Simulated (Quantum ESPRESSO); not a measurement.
# ordered ZnS(1-x)Se(x) in the cubic cell: a series in the share x of Se, part 2 of 7

Wanted: a table for ordered ZnS(1-x)Se(x) in the cubic cell against the share x of Se, and what can be fitted to it.

Quantum ESPRESSO 7.5; plane-wave DFT, PBE, GBRV ultrasoft pseudopotentials.

So far. Step 2 (Variable-cell relaxation, 0):  The last row is no step: it is a fresh SCF in the final cell with a new plane-wave basis, +2 meV from the row before.

## (3) Ground state, 0

The self-consistent run of this member.

File m0.scf.in:

```
&control
  prefix = 'm0.scf'
  outdir = './out'
  pseudo_dir = './pseudo'
  calculation = 'scf'
  tprnfor = .true.
/
&system
  ibrav = 0
  nat = 8
  ntyp = 2
  ecutwfc = 40
  ecutrho = 200
  occupations = 'fixed'
  nbnd = 56
/
&electrons
  conv_thr = 1e-09
  mixing_beta = 0.6
  electron_maxstep = 120
/
ATOMIC_SPECIES
  Zn  65.3800  zn_pbe_v1.uspp.F.UPF
  S   32.0600  s_pbe_v1.4.uspp.F.UPF
CELL_PARAMETERS angstrom
  5.43846128900000 0.00000000000000 0.00000000000000
  0.00000000000000 5.43846128900000 0.00000000000000
  0.00000000000000 0.00000000000000 5.43846128900000
ATOMIC_POSITIONS crystal
  Zn  0.000000000000 0.000000000000 0.000000000000
  Zn  0.500000000000 0.500000000000 0.000000000000
  Zn  0.500000000000 0.000000000000 0.500000000000
  Zn  0.000000000000 0.500000000000 0.500000000000
  S   0.249999998200 0.249999998200 0.249999998200
  S   0.750000001800 0.750000001800 0.249999998200
  S   0.750000001800 0.249999998200 0.750000001800
  S   0.249999998200 0.750000001800 0.750000001800
K_POINTS automatic
  6 6 6 0 0 0
```

The run is started by

```bash
OMP_NUM_THREADS=1 mpirun -n 4 pw.x -nk 4 -in m0.scf.in > m0.scf.out
```

What it wrote:

```text
[banner, memory and clock lines left out]
Program PWSCF v.7.5 starts
[citation notice left out]

[...]
Message from routine setup:
[...]
bravais-lattice index     =            0
     lattice parameter (alat)  =      10.2772  a.u.
     unit-cell volume          =    1085.4872 (a.u.)^3
     number of atoms/cell      =            8
     number of atomic types    =            2
     number of electrons       =       104.00
     number of Kohn-Sham states=           56
     kinetic-energy cutoff     =      40.0000  Ry
     charge density cutoff     =     200.0000  Ry
     scf convergence threshold =      1.0E-09
     mixing beta               =       0.6000
     number of iterations used =            8  plain     mixing
     Exchange-correlation=  SLA  PW   PBX  PBC
                           (   1   4   3   4   0   0   0)

[...]
PseudoPot. # 1 for Zn read from file:
     ./pseudo/zn_pbe_v1.uspp.F.UPF
     Pseudo is Ultrasoft, Zval = 20.0
     Generated by new atomic code, or converted to UPF format
     Using radial grid of  943 points,  6 beta functions with:
                l(1) =   0
                l(2) =   0
                l(3) =   1
                l(4) =   1
                l(5) =   2
                l(6) =   2
     Q(r) pseudized with  8 coefficients,  rinner =    1.100   1.100   1.100
                                                       1.100   1.100

     PseudoPot. # 2 for S  read from file:
     ./pseudo/s_pbe_v1.4.uspp.F.UPF
     Pseudo is Ultrasoft + core correction, Zval =  6.0
     Generated by new atomic code, or converted to UPF format
     Using radial grid of  907 points,  6 beta functions with:
                l(1) =   0
                l(2) =   0
                l(3) =   1
                l(4) =   1
                l(5) =   2
                l(6) =   2
     Q(r) pseudized with  8 coefficients,  rinner =    1.300   1.300   1.300
                                                       1.300   1.300

     atomic species   valence    mass     pseudopotential
     Zn               20.00    65.38000     Zn( 1.00)
     S                 6.00    32.06000     S ( 1.00)

     24 Sym. Ops. (no inversion) found

[...]
number of k points=    20
[...]
Dense  grid:    51867 G-vectors     FFT dimensions: (  48,  48,  48)

     Smooth grid:    37193 G-vectors     FFT dimensions: (  45,  45,  45)

     Initial potential from superposition of free atoms

     starting charge     103.9993, renormalised to     104.0000
     Starting wfcs are   68 randomized atomic wfcs

     per-process dynamical memory:    62.5 Mb

     Self-consistent Calculation

     iteration #  1     ecut=    40.00 Ry     beta= 0.60
     Davidson diagonalization with overlap
     ethr =  1.00E-02,  avg # of iterations =  2.8

     Threshold (ethr) on eigenvalues was too large:
     Diagonalizing with lowered threshold

     Davidson diagonalization with overlap
     ethr =  4.03E-04,  avg # of iterations =  2.0

     total energy              =   -1942.92885991 Ry
     estimated scf accuracy    <       0.42145150 Ry

     iteration #  2     ecut=    40.00 Ry     beta= 0.60
[...]
total energy              =   -1943.04485100 Ry
     estimated scf accuracy    <       0.17671520 Ry

     iteration #  3     ecut=    40.00 Ry     beta= 0.60
[...]
total energy              =   -1943.08123265 Ry
     estimated scf accuracy    <       0.00704274 Ry

     iteration #  4     ecut=    40.00 Ry     beta= 0.60
[...]
total energy              =   -1943.08237221 Ry
     estimated scf accuracy    <       0.00083174 Ry

     iteration #  5     ecut=    40.00 Ry     beta= 0.60
[...]
total energy              =   -1943.08241325 Ry
     estimated scf accuracy    <       0.00001882 Ry

     iteration #  6     ecut=    40.00 Ry     beta= 0.60
[...]
total energy              =   -1943.08242486 Ry
     estimated scf accuracy    <       0.00000132 Ry

     iteration #  7     ecut=    40.00 Ry     beta= 0.60
[...]
total energy              =   -1943.08242558 Ry
     estimated scf accuracy    <       0.00000102 Ry

     iteration #  8     ecut=    40.00 Ry     beta= 0.60
[...]
total energy              =   -1943.08242561 Ry
     estimated scf accuracy    <       0.00000013 Ry

     iteration #  9     ecut=    40.00 Ry     beta= 0.60
[...]
total energy              =   -1943.08242565 Ry
     estimated scf accuracy    <          3.2E-09 Ry

     iteration # 10     ecut=    40.00 Ry     beta= 0.60
[...]
total energy              =   -1943.08242565 Ry
     estimated scf accuracy    <          7.3E-09 Ry

     iteration # 11     ecut=    40.00 Ry     beta= 0.60
[...]
End of self-consistent calculation

          k = 0.0000 0.0000 0.0000 (  4697 PWs)   bands (ev):

  -118.3433-118.3432-118.3432-118.3432 -72.5131 -72.5131 -72.5131 -72.5130
   -72.5130 -72.5130 -72.5130 -72.5130 -72.5130 -72.5130 -72.5130 -72.5130
    -6.5285  -5.3324  -5.3324  -5.3324   0.2153   0.2153   0.2153   0.2261
     0.2261   0.2261   0.5549   0.5549   0.5549   0.5549   0.5549   0.5549
     0.7045   0.7045   0.7761   0.7761   0.7761   0.9125   0.9125   0.9125
     2.0021   2.0021   2.0021   4.3322   4.3322   4.3322   4.3322   4.3322
     4.3322   6.4865   6.4865   6.4865   8.5083   9.9359   9.9359   9.9359

          k = 0.0000 0.0000 0.1667 (  4637 PWs)   bands (ev):

  -118.3433-118.3432-118.3432-118.3432 -72.5131 -72.5131 -72.5131 -72.5130
   -72.5130 -72.5130 -72.5130 -72.5130 -72.5130 -72.5130 -72.5130 -72.5130
    -6.4603  -5.4277  -5.3310  -5.3310   0.2083   0.2177   0.2430   0.2430
     0.2505   0.2505   0.5260   0.5260   0.5367   0.5367   0.5627   0.5627
     0.6972   0.7093   0.7647   0.7647   0.7713   0.8075   0.9569   0.9569
     1.9988   1.9988   2.3292   4.1976   4.1976   4.2035   4.2035   4.4541
     4.4541   5.9053   6.2995   6.2995   9.1498  10.0676  10.3360  10.3361

[...]
highest occupied, lowest unoccupied level (ev):     6.4865    8.5083

!    total energy              =   -1943.08242565 Ry
     estimated scf accuracy    <          2.3E-11 Ry

     The total energy is the sum of the following terms:
     one-electron contribution =   -1828.33501590 Ry
     hartree contribution      =     940.93885627 Ry
     xc contribution           =    -202.74422321 Ry
     ewald contribution        =    -852.94204282 Ry

     convergence has been achieved in  11 iterations

     Forces acting on atoms (cartesian axes, Ry/au):

     atom    1 type  1   force =     0.00000000    0.00000000    0.00000000
     atom    2 type  1   force =     0.00000000    0.00000000    0.00000000
     atom    3 type  1   force =     0.00000000    0.00000000    0.00000000
     atom    4 type  1   force =     0.00000000    0.00000000    0.00000000
     atom    5 type  2   force =    -0.00000000   -0.00000000   -0.00000000
     atom    6 type  2   force =     0.00000000    0.00000000   -0.00000000
     atom    7 type  2   force =     0.00000000   -0.00000000    0.00000000
     atom    8 type  2   force =    -0.00000000    0.00000000    0.00000000

     Total force =     0.000000     Total SCF correction =     0.000000
     SCF correction compared to forces is large: reduce conv_thr to get better values

[...]
```

Run time: 44 s. Hardware: 4 MPI ranks of Arm Neoverse V1, shared host; peak memory 0.54 GiB; 2.9 min of CPU time.

Numbers from this step:

```
free energy                          : -26436.9832 eV
conduction bottom, on the run's zero : 8.508 eV
gap by band count                    : 2.022 eV
```

(Continued in part 3 of 7.)

[Logs are printed without paths, hosts, clocks, repeated set-up lines and the standing remarks that a program may print on its own settings, such as how far it seeks lower states.]

[Hosts, paths, dates, database ids (printed as entryN), source tags and the programs' standing remarks are cut or masked in the printed files.]

[Maps of the electrostatic potential energy from the unnamed code leave out the sawtooth potential of an applied field or a dipole correction, so their vacuum need not be flat; planar profiles and work functions include it.]
